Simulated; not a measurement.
# The honeycomb ZnO bilayer (AB) under a gate, part 2 of 2

Wanted: Fermi level and gate voltage of the honeycomb ZnO bilayer (AB) as it is charged.

Plane-wave DFT, PBE-D3(BJ), built-in PAW.

So far. Step 11 (Gated layer, added electrons -10×10¹³ per cm²): Against the uncharged case this takes -8.13 V.

## (12) The series together

This step: plane-wave DFT, PBE-D3(BJ), built-in PAW; charging by gates.

The potential behind each gate is read from every run and counted from the uncharged case.

Voltage on the gate against the layer's Fermi level, from the uncharged case. Table of gate voltage by added electrons:

| added electrons (10¹³ per cm²) | gate voltage (V) |
| --- | --- |
| -10.00 | -8.13 |
| -6.00 | -5.07 |
| -3.00 | -2.78 |
| -1.00 | -1.26 |
| 0.00 | 0 |
| 1.00 | 1.32 |
| 3.00 | 2.95 |
| 6.00 | 5.26 |
| 10.00 | 8.07 |

Charge step over voltage step between neighbouring densities. The total capacitance by added electrons:

| added electrons (10¹³ per cm²) | total capacitance (µF/cm²) |
| --- | --- |
| -8.00 | 2.09 |
| -4.50 | 2.11 |
| -2.00 | 2.11 |
| -0.50 | 1.27 |
| 0.50 | 1.21 |
| 2.00 | 1.97 |
| 4.50 | 2.08 |
| 8.00 | 2.28 |

Work function of the face away from the gate. Table of work function of the far face by added electrons:

| added electrons (1e13 /cm²) | work function of the far face (eV) |
| --- | --- |
| -10.00 | 4.99 |
| -6.00 | 4.90 |
| -3.00 | 4.82 |
| -1.00 | 4.75 |
| 0.00 | 4.21 |
| 1.00 | 3.68 |
| 3.00 | 3.60 |
| 6.00 | 3.53 |
| 10.00 | 3.46 |

By hand: 10¹³ electrons per cm² are 0.001 e/Å², which by Gauss's law end a field of 0.181 V/Å. At 10×10¹³ holes per cm² the field towards a gate is 1.810 V/Å, which over the 5 Å from the outer atoms would drop 9.05 V; the run needs 8.13 V.

## (13) Varying the input

This step: plane-wave DFT, PBE-D3(BJ), built-in PAW.

A run with a changed input: it repeats the earlier run at 1 × 10¹³ added electrons per cm² with kpoints.mp_grid.grid from [84, 84, 1] to [12, 12, 1].

Contents of input.yaml:

```yaml
crystal:
  lattice:
    - [3.2891748326, 0.0, 0.0]
    - [-1.6445874163, 2.8485089625, 0.0]
    - [0.0, 0.0, 35.5883802729]
  atoms:
    - { symbol: O, position: [0.6666666667, 0.3333333333, 0.4622295219] }
    - { symbol: Zn, position: [0.3333333333, 0.6666666667, 0.463419883] }
    - { symbol: O, position: [0.0, 0.0, 0.5377704781] }
    - { symbol: Zn, position: [0.6666666667, 0.3333333333, 0.5357455239] }
  periodic: [true, true, false]
  symmetry: { detect: true }
total_charge: -0.009369
kpoints:
  mp_grid: { grid: [12, 12, 1] }
hamiltonian:
  xc: pbe
  dispersion: d3bj
scf:
  occupations: { method: fermi_dirac, width: 0.02585 }
  convergence: { dr2_threshold: 1.0e-10 }
output:
  forces: true
  eigenvalues: true
  write_potential: true
  write_density: true
  volumetric_format: npy
external_charges:
  - { charge: 0, barrier: 10, axis: 3, height: 22.638, sigma: 0.25 }
  - { charge: 0.009369, axis: 3, height: 24.138, sigma: 0.5 }
```

Run with:

```
$ dft run input.yaml --threads 8 --pin off --max-ram 16384MiB --backend cpu --events-out ev --progress --plain --runs-dir out
```

Wall time 4.4 s (8 threads of Arm Neoverse V1, shared host); peak memory 0.8 GiB; 33 s of CPU time.

| quantity | this run | earlier run | difference |
| --- | --- | --- | --- |
| potential beyond the upper barrier and gate, less the barrier, from the Fermi level (eV) | 3.701 | 3.616 | 0.085 |

It moves by +0.085 eV.

The change shows in the results, which are not taken further.

## (14) Varying the input

Another changed input: it repeats the earlier run at 1 × 10¹³ added electrons per cm² with kpoints.mp_grid.grid from [84, 84, 1] to [18, 18, 1].

input.yaml, as its differences from that of step 13:

```diff
@@ -14,3 +14,3 @@
 kpoints:
-  mp_grid: { grid: [12, 12, 1] }
+  mp_grid: { grid: [18, 18, 1] }
 hamiltonian:
```

Wall time 9.1 s (8 threads); peak memory 0.84 GiB.

| quantity | this run | earlier run | difference |
| --- | --- | --- | --- |
| potential beyond the upper barrier and gate, less the barrier, from the Fermi level (eV) | 3.550 | 3.616 | -0.067 |

It moves by -0.0666 eV.

The change shows in the results, which are not taken further.

## (15) A changed input

Another changed input: it repeats the earlier run at 1 × 10¹³ added electrons per cm² with kpoints.mp_grid.grid from [84, 84, 1] to [30, 30, 1].

input.yaml, as its differences from that of step 14:

```diff
@@ -14,3 +14,3 @@
 kpoints:
-  mp_grid: { grid: [18, 18, 1] }
+  mp_grid: { grid: [30, 30, 1] }
 hamiltonian:
```

It took 19 s on 8 threads; peak memory 1.1 GiB.

| quantity | this run | earlier run | difference |
| --- | --- | --- | --- |
| potential beyond the upper barrier and gate, less the barrier, from the Fermi level (eV) | 3.624 | 3.616 | 0.0081 |

Nothing in the table moves by 0.01 in its unit. The run took 14 SCF cycles against 15.

The change did no harm here.

## (16) Varying the input: kpoints.mp_grid.shift = [0.5, 0.5, 0.0]

Another changed input: it repeats the earlier run at 1 × 10¹³ added electrons per cm² with kpoints.mp_grid.shift to [0.5, 0.5, 0.0].

input.yaml, as its differences from that of step 15:

```diff
@@ -14,3 +14,3 @@
 kpoints:
-  mp_grid: { grid: [30, 30, 1] }
+  mp_grid: { grid: [84, 84, 1], shift: [0.5, 0.5, 0.0] }
 hamiltonian:
```

It took 7 min on 8 threads; peak memory 9.1 GiB.

Numbers from this step:

```
energy at zero smearing                                                             : -7773.4763 eV
potential beyond the upper barrier and gate, less the barrier, from the Fermi level : 3.616 eV
```

Force by atom:

| atom | x (eV/Å) | y (eV/Å) | z (eV/Å) | size |
| --- | --- | --- | --- | --- |
| O1 | 0.0000 | 0.0000 | 0.0248 | 0.0248 |
| Zn2 | 0.0000 | 0.0000 | -0.0179 | 0.0179 |
| O3 | 0.0000 | 0.0000 | 0.0471 | 0.0471 |
| Zn4 | 0.0000 | 0.0000 | -0.0575 | 0.0575 |

| quantity | this run | earlier run | difference |
| --- | --- | --- | --- |
| potential beyond the upper barrier and gate, less the barrier, from the Fermi level (eV) | 3.616 | 3.616 | 0 |

Nothing in the table moves by 0.01 in its unit.

## (17) The same run with other settings: crystal.symmetry = {"detect": false}

Another changed input: it repeats the earlier run at 1 × 10¹³ added electrons per cm² with crystal.symmetry from detect: true to detect: false.

input.yaml, as its differences from that of step 16:

```diff
@@ -11,6 +11,6 @@
   periodic: [true, true, false]
-  symmetry: { detect: true }
+  symmetry: { detect: false }
 total_charge: -0.009369
 kpoints:
-  mp_grid: { grid: [84, 84, 1], shift: [0.5, 0.5, 0.0] }
+  mp_grid: { grid: [84, 84, 1] }
 hamiltonian:
```

Elapsed: 14 min, on 8 threads; peak memory 13 GiB.

Force by atom:

| atom | x (eV/Å) | y (eV/Å) | z (eV/Å) | size |
| --- | --- | --- | --- | --- |
| O1 | 0.0000 | 0.0000 | 0.0248 | 0.0248 |
| Zn2 | 0.0000 | 0.0000 | -0.0179 | 0.0179 |
| O3 | 0.0000 | 0.0000 | 0.0471 | 0.0471 |
| Zn4 | 0.0000 | 0.0000 | -0.0575 | 0.0575 |

| quantity | this run | earlier run | difference |
| --- | --- | --- | --- |
| potential beyond the upper barrier and gate, less the barrier, from the Fermi level (eV) | 3.616 | 3.616 | 0 |

Nothing in the table moves by 0.01 in its unit.

## (18) What came out

```yaml
gap_with_uncharged_gates: 1.02 eV
gate_voltage_at_10x1e13_holes_per_cm2: -8.13 V
gate_voltage_at_10x1e13_electrons_per_cm2: +8.07 V
total_capacitance_near_8x1e13_holes_per_cm2: 2.09 µF/cm²
```

In words: Putting 10×10¹³ holes per cm² on the layer takes -8.13 V on the gate; how far the Fermi level moves against the bands is taken for single layers without spin and with an even electron count alone. Between the first holes and the first electrons the voltage runs over 2.59 V: the drop across the plates for that charge, plus the way of the Fermi level through the region of the 1.02 eV gap. The zero of the voltage lies where the smearing puts the uncharged Fermi level. Plates 5 Å apart would give 1.77 µF/cm² in vacuum; the computed total runs from 1.2 to 2.28 µF/cm². A value over that of the plates means that the screening charge has its centre outside the outer atoms; a low density of states works the other way. Few carriers sample few k-points, so the slopes at the lowest densities depend on the mesh and on the temperature. The gates are charged sheets behind model barriers, not atoms.

[Logs are printed without paths, hosts, clocks, repeated set-up lines and the standing remarks that a program may print on its own settings, such as how far it seeks lower states.]

[Hosts, paths, dates, database ids (printed as entryN), source tags and the programs' standing remarks are cut or masked in the printed files.]

[Maps of the electrostatic potential energy from the program leave out the sawtooth potential of an applied field or a dipole correction, so their vacuum need not be flat; planar profiles and work functions include it.]
